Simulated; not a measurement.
# SiSO (1T monolayer (Janus)): band edges against the vacuum level, part 2 of 2

Aim: where the band edges of SiSO (1T monolayer (Janus)) lie below the vacuum, level by level.

Density functionals and G0W0, plane waves, PAW, Coulomb interaction cut off across the vacuum. Known limits of the many-body steps: not at the basis limit; coarse mesh for a sheet.

So far. Step 5 (PBE0, 6×6×1 mesh): The gap stands +1.84 eV against PBEsol. Step 6 (G0W0@PBEsol, 75 bands, 6×6×1 mesh): The gap on the mesh goes from 1.18 eV to 2.71 eV, a correction of +1.53 eV. Between the two edge states, bare exchange in place of the xc potential would open the gap by 6.97 eV, and correlation takes back 5.44 eV.

## (7) G0W0@PBEsol, 200 bands, 6×6×1 mesh

Level of this step: G0W0 on PBEsol, plane waves, PAW; PAW set soft_1.

Bands and screening cutoff are moved together, since each hides the error of the other.

input.yaml reads:

```yaml
crystal:
  lattice:
    - [2.9816107688, 0.0, 0.0]
    - [-1.4908053844, 2.58215067, 0.0]
    - [0.0, 0.0, 27.7]
  atoms:
    - { symbol: Si, position: [0.0, 0.0, 0.509127614] }
    - { symbol: O, position: [0.3333333333, 0.6666666667, 0.540403649] }
    - { symbol: S, position: [0.6666666667, 0.3333333333, 0.459596351] }
  periodic: [true, true, false]
kpoints:
  mp_grid: { grid: [6, 6, 1] }
hamiltonian:
  xc: pbesol
  pseudopotentials: { kind: paw, paw: { folder: soft_1 }, xc_functional: pbe }
scf:
  occupations: { method: fixed }
gw:
  n_empty_bands: 192
  ecut_chi: 54.0
  qp_bands: [v2, c2]
  qp_kpoints: band_edges
  screening: { model: contour_deformation }
```

Started as:

```
> dft run input.yaml --threads 4 --pin off --max-ram 17510MiB --backend cpu --events-out ev --progress --plain --runs-dir out
```

Numbers of over 12 decimals in the logs are rounded to 6 here.

Log:

```text
[...]
Crystal: 3 atoms, lattice volume = 213.261 Å³
Basis set: ecut = 420 eV, 4077 PW (Γ)
Bands: 12, of which v1, the nominal top of the filled ones, is band 8 counted from 1 (7 counted from 0)
Symmetry: 6 space group operations
[...]
k-points: 7 of 36 (time reversal used)
[...]
1    10     -0.5948    -7.7760    -3.7469   -12.8309  0.7934     0.7155     0.7134  root
[...]
6     7     -8.4943   -23.2424     4.2380   -18.1862  0.7464    -9.3337    -9.3125  root
     6     8     -7.7042   -19.8732     2.7118   -16.4062  0.7649    -8.4729    -8.4594  root
     6     9     -1.9998   -10.5694    -3.7413   -15.8254  0.7786    -0.4493    -0.4851  root
     6    10      0.0908    -8.2280    -3.9765   -13.5716  0.7800     1.4707     1.4580  root
[key lines of the parts left out:]
SCF converged after 9 iterations
Free energy (F): -2068.401446 eV
Fermi energy:    -5.375410 eV
```

The job ended after 28 s (4 threads of Arm Neoverse V1, shared host; peak memory 1.3 GiB).

This step gave:

| Quantity | Value |
| --- | --- |
| bands summed | 200 |
| plane waves in the screening matrix | 183 |
| G0W0 gap on the mesh | 2.828 eV |
| k of the valence top | 0, 0, 0 |
| k of the conduction bottom | 0, 0, 0 |
| starting gap on the mesh | 1.179 eV |
| least direct G0W0 gap on the computed points | 2.828 eV |

Against the run with 6×6×1 mesh, 67 empty bands, screening to 27 eV, PAW set soft_1 files, the gap moves by +0.12 eV.

## (8) G0W0@PBEsol, 421 bands, 6×6×1 mesh

input.yaml, as its differences from that of step 7:

```diff
@@ -17,5 +17,6 @@
   occupations: { method: fixed }
+  convergence: { dr2_threshold: 1.0e-10 }
 gw:
-  n_empty_bands: 192
-  ecut_chi: 54.0
+  n_empty_bands: 413
+  ecut_chi: 90.0
   qp_bands: [v2, c2]
```

Log:

```text
[...]
Crystal: 3 atoms, lattice volume = 213.261 Å³
Basis set: ecut = 420 eV, 4077 PW (Γ)
Bands: 12, of which v1, the nominal top of the filled ones, is band 8 counted from 1 (7 counted from 0)
Symmetry: 6 space group operations
[...]
k-points: 7 of 36 (time reversal used)
[...]
3    10     -0.3625    -8.4951    -4.0544   -13.7863  0.7919     0.8510     0.8743  root ?
     6     7     -8.4943   -23.2424     4.0880   -18.1862  0.7416    -9.4939    -9.4624  root
     6     8     -7.7042   -19.8732     2.4802   -16.4062  0.7596    -8.7201    -8.6910  root
     6     9     -1.9997   -10.5694    -3.9307   -15.8254  0.7740    -0.6621    -0.6744  root
     6    10      0.0908    -8.2280    -4.2164   -13.5716  0.7780     1.2903     1.2181  root
[key lines of the parts left out:]
SCF converged after 11 iterations
Free energy (F): -2068.401446 eV
Fermi energy:    -5.375425 eV
```

Wall time 2.1 min (4 threads); peak memory 3 GiB; 8.3 min of CPU time.

Numbers from this step:

```yaml
bands_summed: 421
plane_waves_in_the_screening_matrix: 391
g0w0_gap_on_the_mesh: 3.067 eV
k_of_the_valence_top: 0, 0, 0
k_of_the_conduction_bottom: 0, 0, 0
starting_gap_on_the_mesh: 1.179 eV
least_direct_g0w0_gap_on_the_computed_points: 3.067 eV
```

Against the run with 6×6×1 mesh, 192 empty bands, screening to 54 eV, PAW set soft_1 files, the gap moves by +0.24 eV.

## (9) G0W0@PBEsol, 767 bands, 6×6×1 mesh

input.yaml, as its differences from that of step 8:

```diff
@@ -17,6 +17,5 @@
   occupations: { method: fixed }
-  convergence: { dr2_threshold: 1.0e-10 }
 gw:
-  n_empty_bands: 413
-  ecut_chi: 90.0
+  n_empty_bands: 759
+  ecut_chi: 135.0
   qp_bands: [v2, c2]
```

Log:

```text
[...]
Crystal: 3 atoms, lattice volume = 213.261 Å³
Basis set: ecut = 420 eV, 4077 PW (Γ)
Bands: 12, of which v1, the nominal top of the filled ones, is band 8 counted from 1 (7 counted from 0)
Symmetry: 6 space group operations
[...]
k-points: 7 of 36 (time reversal used)
[...]
3    10     -0.3625    -8.4952    -4.2465   -13.7864  0.7913     0.7220     0.6822  root
     6     7     -8.4943   -23.2424     3.9458   -18.1862  0.7397    -9.6663    -9.6048  root
     6     8     -7.7042   -19.8732     2.3285   -16.4062  0.7576    -8.9188    -8.8427  root ?
     6     9     -1.9998   -10.5694    -4.1277   -15.8254  0.7724    -0.8135    -0.8714  root
     6    10      0.0908    -8.2280    -4.3064   -13.5716  0.7767     1.1665     1.1280  root
[key lines of the parts left out:]
SCF converged after 9 iterations
Free energy (F): -2068.401446 eV
Fermi energy:    -5.375410 eV
```

The job ended after 8 min (4 threads; peak memory 6.8 GiB; 30 min of CPU time).

Numbers from this step:

```
bands summed                                 : 767
plane waves in the screening matrix          : 743
G0W0 gap on the mesh                         : 3.227 eV
k of the valence top                         : 0, 0, 0
k of the conduction bottom                   : 0, 0, 0
starting gap on the mesh                     : 1.179 eV
least direct G0W0 gap on the computed points : 3.227 eV
```

Against the run with 6×6×1 mesh, 413 empty bands, screening to 90 eV, PAW set soft_1 files, the gap moves by +0.16 eV.

## (10) Edges on one scale

Energies in eV below the vacuum level of the top face. Times are wall times on 4 threads of Arm Neoverse V1, shared host, good to a factor of about two.

```csv
level,mesh,ionisation potential,electron affinity,difference,time
PBEsol,9×9×1,5.59,4.40,1.19,3.8 s
r2SCAN,9×9×1,5.75,3.99,1.76,5.6 s
HSE06,6×6×1,6.18,3.88,2.30,35 s
PBE0,6×6×1,6.56,3.53,3.03,38 s
"G0W0@PBEsol, 75 bands",6×6×1,5.77,3.06,2.71,8 s
"G0W0@PBEsol, 200 bands",6×6×1,6.10,3.27,2.83,28 s
"G0W0@PBEsol, 421 bands",6×6×1,6.42,3.36,3.07,2.1 min
"G0W0@PBEsol, 767 bands",6×6×1,6.64,3.41,3.23,8 min
```

## (11) Outcome

| Property | Result |
| --- | --- |
| PBEsol | IP 5.59 eV, EA 4.40 eV |
| r2SCAN | IP 5.75 eV, EA 3.99 eV |
| HSE06 | IP 6.18 eV, EA 3.88 eV |
| PBE0 | IP 6.56 eV, EA 3.53 eV |
| G0W0@PBEsol, 767 bands (short of the band limit) | IP 6.64 eV, EA 3.41 eV |
| estimated G0W0 limit | IP 6.90 eV, EA 3.48 eV |
| known limits | not at the basis limit; coarse mesh for a sheet |

In words: From 75 to 767 bands the ionisation potential grows by +0.87 eV while the gap changes by +0.52 eV. A line in one over the bands estimates limits of 6.90 eV and 3.48 eV; the pair below gives 6.71 eV for the first, so the estimate is still climbing and is likely low. Against PBEsol, G0W0 at that limit moves the valence edge by −1.31 eV and the conduction edge by +0.92 eV. The sheet has a dipole: the vacuum levels of its two faces differ (by 0.41 eV in one of the runs), so the bottom face's values shift. Absolute G0W0 levels, the valence edge above all, usually converge more slowly with bands than the gap, and all values hold for this one mesh. The mesh in the plane is coarse for a sheet; gap and any exciton binding can still move on denser ones.

[Paths, hosts, dates, memory and timing lines, banners, echoed tables and standing remarks are left out of the program output.]

[Logs are printed without paths, hosts, clocks, repeated set-up lines and the standing remarks that a program may print on its own settings, such as how far it seeks lower states.]

[Runs of the session that timed out or met a known fault of the program may be left out.]

[Cells called generated may have been cut or substituted from an entry of the Crystallography Open Database or the Materials Project.]

[Hosts, paths, dates, database ids (printed as entryN), source tags and the programs' standing remarks are cut or masked in the printed files.]
